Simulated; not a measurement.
# A ladder of settings on liquid hydrogen fluoride at 293 K (112 atoms), part 2 of 3

One fixed geometry of liquid hydrogen fluoride at 293 K (112 atoms) is solved on a ladder of settings. A setting counts as converged where the r.m.s. difference of forces stays under 1 % of the r.m.s. force.

Kohn-Sham DFT, PBE, PAW (set soft_2), plane waves.

The cell: 56 F and 56 H. The network of bonds at the start is that of the classical potential that made the cell. The Brillouin zone is sampled at Γ only, in a cell whose shortest periodic width is 12 Å.

So far. Step 3 (Own harder PAW set (1050 eV)): Forces differ from the reference by 30 meV/Å r.m.s., 3.8 % of their size; the pressure by -0.081 GPa. It took 15 s and 10 cycles; the reference's time can't be set against it, since the two runs asked for unlike analyses. Step 4 (RPW86 exchange with PBE correlation+rVV10): Forces differ from the reference by 49 meV/Å r.m.s., 6.1 % of their size; the gap by -0.11 eV.

### 5. Functional r2SCAN (500 eV)

The meta-GGA r2SCAN uses the kinetic energy density as well as the density and its gradient. Besides, the cutoff goes from 420 to 500 eV.

This step: Kohn-Sham DFT, r2SCAN, PAW (set soft_2), plane waves.

File input.yaml:

```yaml
crystal:
  lattice:
    - [12.25582, 0.0, 0.0]
    - [0.0, 12.25582, 0.0]
    - [0.0, 0.0, 12.25582]
  atoms:
    [... the 112 atom lines of step 2 ...]
kpoints:
  mp_grid: { grid: [1, 1, 1] }
hamiltonian:
  xc: r2scan
scf:
  occupations: { method: fermi_dirac, width: 0.05 }
output:
  forces: true
  stress: true
  populations: true
  dos:
    method: { smearing: { sigma: 0.15 } }
    de: 0.1
    projected: { site_lists: { F: [F], H: [H] } }
  eigenvalues: true
```

Command:

```
> dft run input.yaml --threads 8 --pin off --max-ram 15872MiB --backend cpu --events-out ev --progress --plain --runs-dir out
```

Numbers of over 12 decimals in the logs are rounded to 6 here.

What it wrote:

```text
[...]
Crystal: 112 atoms, lattice volume = 1840.887 Å³
Basis set: ecut = 500 eV, 46753 PW (Γ), exchange–correlation on 360×360×360 points (64 copies of the dense FFT grid, shifted against one another)
Bands: 336, of which v1, the nominal top of the filled ones, is band 224 counted from 1 (223 counted from 0)
Symmetry: 1 space group operations
[...]
k-points: 1
[...]
SCF iter   1: F=—  HF=-46248.519487 eV  |F-HF|=—  |Δ(HF+E_count)|=         —  Δρ=8.26e-3  dr2=1.17e0  dr2_τ=3.90e0  ethr=1.77e-3  ⟨swp⟩=6.0  Hψ=1409  notcnv=0  defer=82
[...]
SCF iter   7: F=—  HF=-46248.485103 eV  |F-HF|=—  |Δ(HF+E_count)|=   5.52e-4  Δρ=7.89e-6  dr2=4.43e-7  dr2_τ=1.49e-7  ethr=1.78e-9  ⟨swp⟩=2.0  Hψ=530  notcnv=0  defer=105
SCF iter   8: F=-46248.485104 eV  HF=-46248.485104 eV  |F-HF|=3.76e-8  |Δ(HF+E_count)|=   1.37e-6  Δρ=3.23e-6  dr2=9.38e-8  dr2_τ=1.26e-8  ethr=2.23e-11  ⟨swp⟩=19.0  Hψ=2658  notcnv=0
SCF 1 converged in 8 iterations: F = -46248.485104 eV  dr2 = 9.38e-8
[...]
SCF converged after 8 iterations
Free energy (F): -46248.485104 eV
[...]
Internal energy: -46248.485104 eV  (E = F + TS)
E sigma→0 (E₀):  -46248.485104 eV
Fermi energy:    -2.455104 eV
[...]
Σ components = -46248.485104   (vs F -46248.485104, Δ=0.00e0)
--- Forces (eV/Å), atoms counted from 1 ---
  atom   1  F      0.52609148     0.10423919     0.03422059
  atom   2  H     -0.55311407    -0.02623120     0.30426619
  atom   3  F     -0.19495105    -0.36327318     1.61335679
  atom   4  H      0.13837543    -0.41350228    -0.65192098
[...]
atom 112  H     -0.57513440    -0.18729583    -0.42649804
  max |Σ_I F_I| component: 2.93e-5 eV/Å
--- Stress (GPa, compression-positive) ---
        2.377715       0.781250       0.213275
        0.781249       2.564094      -1.017788
        0.213276      -1.017789       1.773232
  P = ⅓ Tr σ = 2.2383 GPa (22.383 kbar)
--- Band table (eV) ---
[...]
--- Löwdin populations: 112 sites ---
  site symbol       q [e]
     0      F      7.4321
     1      H      0.4980
     2      F      7.4126
[...]
111      H      0.4999
  spilling = 0.006608 (of n_electrons = 448.000000)
```

The job ended after 9.5 s (8 threads of AMD EPYC 9R45, shared host; peak memory 4.5 GiB; 70 s of CPU time).

Forces differ from the reference by 270 meV/Å r.m.s., 34 % of their size; the pressure by -1.3 GPa and the gap by +1.0 eV. It took 9.5 s and 8 cycles; the reference's time can't be set against it, since the two runs asked for unlike analyses.

### 6. Cutoff 500 eV

The basis is enlarged, to see how much basis error the reference still holds. It goes from 420 to 500 eV.

This step: Kohn-Sham DFT, PBE, PAW (set soft_2), plane waves.

input.yaml, the sections that differ from step 5:

```yaml
hamiltonian:
  xc: pbe
output:
  forces: true
  stress: true
  populations: true
  dos:
    method: { smearing: { sigma: 0.1 } }
    de: 0.1
    projected: { site_lists: { F: [F], H: [H] } }
  eigenvalues: true
basis:
  ecutwfc: "500 eV"
# crystal, kpoints, scf: as in step 5
```

What it wrote:

```text
[...]
Crystal: 112 atoms, lattice volume = 1840.887 Å³
Basis set: ecut = 500 eV, 46753 PW (Γ), exchange–correlation on 180×180×180 points (8 copies of the dense FFT grid, shifted against one another)
Bands: 336, of which v1, the nominal top of the filled ones, is band 224 counted from 1 (223 counted from 0)
Symmetry: 1 space group operations
[...]
k-points: 1
[...]
SCF iter   1: F=—  HF=-46168.041998 eV  |F-HF|=—  |Δ(HF+E_count)|=         —  Δρ=4.16e-3  dr2=2.53e-1  ethr=1.77e-3  ⟨swp⟩=6.0  Hψ=1409  notcnv=0  defer=81
[...]
SCF iter   7: F=—  HF=-46167.968871 eV  |F-HF|=—  |Δ(HF+E_count)|=   1.35e-7  Δρ=4.65e-6  dr2=1.70e-7  ethr=4.72e-10  ⟨swp⟩=2.0  Hψ=455  notcnv=0  defer=105
SCF iter   8: F=-46167.968871 eV  HF=-46167.968871 eV  |F-HF|=1.57e-8  |Δ(HF+E_count)|=   3.49e-8  Δρ=1.55e-6  dr2=2.35e-8  ethr=2.23e-11  ⟨swp⟩=20.0  Hψ=2394  notcnv=0
SCF 1 converged in 8 iterations: F = -46167.968871 eV  dr2 = 2.35e-8
[...]
SCF converged after 8 iterations
Free energy (F): -46167.968871 eV
[...]
Internal energy: -46167.968871 eV  (E = F + TS)
E sigma→0 (E₀):  -46167.968871 eV
Fermi energy:    -2.383859 eV
[...]
Σ components = -46167.968871   (vs F -46167.968871, Δ=0.00e0)
--- Forces (eV/Å), atoms counted from 1 ---
  atom   1  F      0.37765424    -0.23146060     0.29965670
  atom   2  H     -0.40061485     0.29805303     0.00070461
  atom   3  F      0.04555872    -0.01478446     1.54979500
  atom   4  H     -0.10444779    -0.81414593    -0.53533802
[...]
atom 112  H     -0.66443701    -0.55017957    -0.23293554
  max |Σ_I F_I| component: 1.01e-4 eV/Å
--- Stress (GPa, compression-positive) ---
        3.562514       1.060246       0.253583
        1.060246       4.366624      -1.177528
        0.253582      -1.177528       2.739551
  P = ⅓ Tr σ = 3.5562 GPa (35.562 kbar)
--- Band table (eV) ---
[...]
--- Löwdin populations: 112 sites ---
  site symbol       q [e]
     0      F      7.4183
     1      H      0.5100
     2      F      7.3993
[...]
111      H      0.5119
  spilling = 0.006819 (of n_electrons = 448.000000)
```

The job ended after 4.6 s (8 threads; peak memory 2.6 GiB).

Forces differ from the reference by 6.5 meV/Å r.m.s., 0.82 % of their size, within a tolerance of 1 %; the energy by -3.9 meV/atom.

### 7. Functional LDA

LDA has no gradient correction and tends to overbind.

This step: Kohn-Sham DFT, LDA, PAW (set soft_2), plane waves.

Changes to input.yaml since step 6:

```diff
@@ -10,3 +10,3 @@
 hamiltonian:
-  xc: pbe
+  xc: lda
 scf:
@@ -22,3 +22 @@
   eigenvalues: true
-basis:
-  ecutwfc: "500 eV"
```

What it wrote:

```text
[...]
Crystal: 112 atoms, lattice volume = 1840.887 Å³
Basis set: ecut = 420 eV, 36041 PW (Γ)
Bands: 336, of which v1, the nominal top of the filled ones, is band 224 counted from 1 (223 counted from 0)
Symmetry: 1 space group operations
[...]
k-points: 1
[...]
SCF iter   1: F=—  HF=-45335.770449 eV  |F-HF|=—  |Δ(HF+E_count)|=         —  Δρ=7.02e-3  dr2=5.81e-1  ethr=1.77e-3  ⟨swp⟩=6.0  Hψ=1408  notcnv=0  defer=82
[...]
SCF iter   7: F=—  HF=-45335.677074 eV  |F-HF|=—  |Δ(HF+E_count)|=   8.94e-7  Δρ=4.53e-6  dr2=2.40e-7  ethr=8.83e-10  ⟨swp⟩=3.0  Hψ=454  notcnv=0  defer=105
SCF iter   8: F=-45335.677074 eV  HF=-45335.677074 eV  |F-HF|=3.51e-8  |Δ(HF+E_count)|=   1.05e-7  Δρ=2.26e-6  dr2=5.20e-8  ethr=2.23e-11  ⟨swp⟩=18.0  Hψ=2457  notcnv=0
SCF 1 converged in 8 iterations: F = -45335.677074 eV  dr2 = 5.20e-8
[...]
SCF converged after 8 iterations
Free energy (F): -45335.677074 eV
[...]
Internal energy: -45335.677074 eV  (E = F + TS)
E sigma→0 (E₀):  -45335.677074 eV
Fermi energy:    -2.675086 eV
[...]
Σ components = -45335.677074   (vs F -45335.677074, Δ=0.00e0)
--- Forces (eV/Å), atoms counted from 1 ---
  atom   1  F      0.18795044    -0.53321421     0.53617675
  atom   2  H     -0.28524226     0.66986543    -0.21818952
  atom   3  F      0.29142653     0.31850962     1.17750185
  atom   4  H     -0.36071192    -1.17383840    -0.44691249
[...]
atom 112  H     -0.80129965    -0.91484053    -0.09290488
  max |Σ_I F_I| component: 2.99e-4 eV/Å
--- Stress (GPa, compression-positive) ---
        2.323521       0.927552       0.209815
        0.927552       2.849775      -1.083292
        0.209815      -1.083292       1.643523
  P = ⅓ Tr σ = 2.2723 GPa (22.723 kbar)
--- Band table (eV) ---
[...]
--- Löwdin populations: 112 sites ---
  site symbol       q [e]
     0      F      7.4169
     1      H      0.5129
     2      F      7.3975
[...]
111      H      0.5152
  spilling = 0.006671 (of n_electrons = 448.000000)
```

Wall time 3.8 s (8 threads); peak memory 2 GiB; 27 s of CPU time.

Forces differ from the reference by 253 meV/Å r.m.s., 32 % of their size; the pressure by -1.3 GPa and the gap by -0.019 eV.

### 8. Support functions high

With localised support functions most steps grow linearly with size, though the diagonalisation grows faster unless the density matrix is cut; this run measures error and cost at this size.

This step: Kohn-Sham DFT, PBE, PAW (set soft_2), localised support functions (high).

input.yaml, the sections that differ from step 7:

```yaml
hamiltonian:
  xc: pbe
scf:
  occupations: { method: fermi_dirac, width: 0.05 }
  eigensolver: { kind: { support_functions: { accuracy: high } } }
  max_iter: 150
output:
  forces: true
  stress: true
  populations: true
  dos:
    method: { smearing: { sigma: 0.08 } }
    de: 0.1
    projected: { site_lists: { F: [F], H: [H] } }
  eigenvalues: true
# crystal, kpoints: as in step 7
```

What it wrote:

```text
Warning: scf.eigensolver.kind.support_functions: disabling space-group detection — the functions' gradient is summed over unrotated k-points, so no spatial operation reduces the k-mesh or symmetrises the density; time reversal is kept, so that k and −k are solved as one point where they differ and the mesh holds both, and exact exchange and, on two spinor components, a DFT+U term hold to it where the run has them: [...]
Warning: basis.ecutwfc = 795 eV, auto-derived: no grid that the accuracy of the support functions lays serves the files at the lower one that their records recommend; a deck with other species or settings can derive another value
settings of this run that can trade accuracy for cost: scf.eigensolver.kind.support_functions [...]
Engine: dft, x86_64-unknown-linux-gnu
Pseudopotentials: kind: paw
Pseudopotential: F, paw, valence charge 7, recommended cutoff 420 eV (normal), F.paw
Pseudopotential: H, paw, valence charge 1, recommended cutoff 420 eV (normal), H.paw
Functional definition: PBE
  parameter kappa = 0.804
  parameter beta = 0.066725
  exchange = pbe_x(kappa = kappa, mu = beta*pi^2/3)
  correlation = pbe_c(beta = beta)
Error: memory limit exceeded: the `scf loop` phase needs 17.95 GiB against the run's memory maximum of 15.50 GiB; largest carriers: support functions 12.19 GiB, kept support functions 2.27 GiB, density mixer 1.20 GiB, ion tables 0.63 GiB, unmodelled-tail allowance 0.47 GiB; [...]
with nothing else changed it takes a maximum of at least 17.95 GiB, with nothing to spare, and 19.75 GiB leaves up to a tenth: --max-ram 19.75GiB where that set the maximum, else more of the term that did, and with no share typed, where 19.75 GiB is over 0.88 of the host's memory or its container's limit, [...]
```

It took 1.1 s on 8 threads; peak memory 1.1 GiB.

The run ended with an error.

The program's message: “Error: memory limit exceeded: the `scf loop` phase needs 17.95 GiB against the run's memory maximum of 15.50 GiB; largest carriers: support functions 12.19 GiB, kept support functions 2.27 GiB, densit …”

The refusal is over memory: the job needs 17.95 GiB where 15.50 GiB were allowed.

### 9. Support functions high

After the refusal for memory the run is tried again with basis.xc_grid typed, in the hope of saving memory. Against the reference, the basis becomes support functions and the exchange-correlation grid changes.

Changes to input.yaml since step 8:

```diff
@@ -24 +24,3 @@
   eigenvalues: true
+basis:
+  xc_grid: 1
```

What it wrote:

```text
Warning: scf.eigensolver.kind.support_functions: disabling space-group detection — the functions' gradient is summed over unrotated k-points, so no spatial operation reduces the k-mesh or symmetrises the density; time reversal is kept, so that k and −k are solved as one point where they differ and the mesh holds both, and exact exchange and, on two spinor components, a DFT+U term hold to it where the run has them: [...]
Warning: basis.ecutwfc = 795 eV, auto-derived: no grid that the accuracy of the support functions lays serves the files at the lower one that their records recommend; a deck with other species or settings can derive another value
Warning: support functions under the default level of basis.xc_grid: at basis.xc_grid: 1 exchange and correlation are summed on fewer points, where forces can miss the bounds of the functions' level; take no difference of energies between a run at 1 and one at another level, and run at basis.xc_grid: [...]
settings of this run that can trade accuracy for cost: scf.eigensolver.kind.support_functions [...]
Engine: dft, x86_64-unknown-linux-gnu
Pseudopotentials: kind: paw
Pseudopotential: F, paw, valence charge 7, recommended cutoff 420 eV (normal), F.paw
Pseudopotential: H, paw, valence charge 1, recommended cutoff 420 eV (normal), H.paw
[... 5 lines on functional and potentials left out ...]
Error: memory limit exceeded: the `scf loop` phase needs 17.85 GiB against the run's memory maximum of 15.50 GiB; largest carriers: support functions 12.19 GiB, kept support functions 2.27 GiB, density mixer 1.20 GiB, iteration grids 0.76 GiB, unmodelled-tail allowance 0.47 GiB; [...]
with nothing else changed it takes a maximum of at least 17.86 GiB, with nothing to spare, and 19.64 GiB leaves up to a tenth: --max-ram 19.64GiB where that set the maximum, else more of the term that did, and with no share typed, where 19.64 GiB is over 0.88 of the host's memory or its container's limit, [...]
```

Wall time 1.2 s (8 threads); peak memory 1.1 GiB.

The run ended with an error.

The program's message: “Error: memory limit exceeded: the `scf loop` phase needs 17.85 GiB against the run's memory maximum of 15.50 GiB; largest carriers: support functions 12.19 GiB, kept support functions 2.27 GiB, densit …”

The refusal is over memory: the job needs 17.85 GiB where 15.50 GiB were allowed.

### 10. Another try, on a changed input

A doubtful change is made on purpose, to see how the program answers.

This step: Kohn-Sham DFT, PBE, PAW (set soft_2), localised support functions (tight).

input.yaml, the sections that differ from step 9:

```yaml
scf:
  occupations: { method: fermi_dirac, width: 0.05 }
  eigensolver: { kind: { support_functions: { accuracy: tight } } }
  max_iter: 50
output:
  forces: true
# crystal, kpoints, hamiltonian: as in step 9
# basis: removed
```

What it wrote:

```text
Error: YAML parse error: error: line 125 column 47: unknown variant `tight`, expected one of low, medium, high
   --> <input>:125:47
    |
123 | scf:
124 |   occupations: { method: fermi_dirac, width: 0.05 }
125 |   eigensolver: { kind: { support_functions: { accuracy: tight } } }
    |                                               ^ unknown variant `tight`, expected one of low, medium, high
126 |   max_iter: 50
127 | output:
    |
```

Run time: 0.02 s. Hardware: 8 threads; peak memory 0.03 GiB.

The run ended with an error.

The program's message: “Error: YAML parse error: error: line 125 column 47: unknown variant `tight`, expected one of low, medium, high”

The fault in the input: an unknown accuracy word (support_functions.accuracy = "tight"). The fix is to type low, medium or high.

Runs without a result: support functions high (refused); support functions high (refused).

### 11. All settings compared

Differences are against the plane-wave reference (Kohn-Sham DFT, PBE, PAW (set soft_2), plane waves), whose r.m.s. force component is 0.796 eV/Å. Energies are set beside the reference only for runs with its functional, potentials and electron count. The program adds a Pulay correction for the finite basis to its stress, so pressure follows the cutoff otherwise than in a code without one. Times are for 8 threads of AMD EPYC 9R45, shared host. The reference's time includes ELF and grids, which some other runs skip.

```
                                      run  Δ force, r.m.s. (meV/Å)  share of r.m.s. force (%)  Δ energy (meV/atom)  Δ pressure (GPa)  Δ gap (eV)  cycles   time  host memory (GiB)
                                reference                        -                          -                    -                 -           -       8  4.3 s                2.2
             own harder PAW set (1050 eV)                     29.9                       3.76                    -           -0.0812     -0.0025      10   15 s                7.0
rPW86 exchange with PBE correlation+rVV10                     48.7                       6.12                    -            0.0109      -0.108       8  7.7 s                2.7
               functional r2SCAN (500 eV)                      270                       33.9                    -             -1.33        1.03       8  9.5 s                4.5
                            cutoff 500 eV                     6.54                      0.822                -3.91           -0.0146     -1.0e-4       8  4.6 s                2.6
                           functional LDA                      253                       31.8                    -             -1.30     -0.0191       8  3.8 s                2.0
```

(Part 2 of 3 ends here.)

[Logs are printed without paths, hosts, clocks, repeated set-up lines and the standing remarks that a program may print on its own settings, such as how far it seeks lower states.]

[Hosts, paths, dates, database ids (printed as entryN), source tags and the programs' standing remarks are cut or masked in the printed files.]
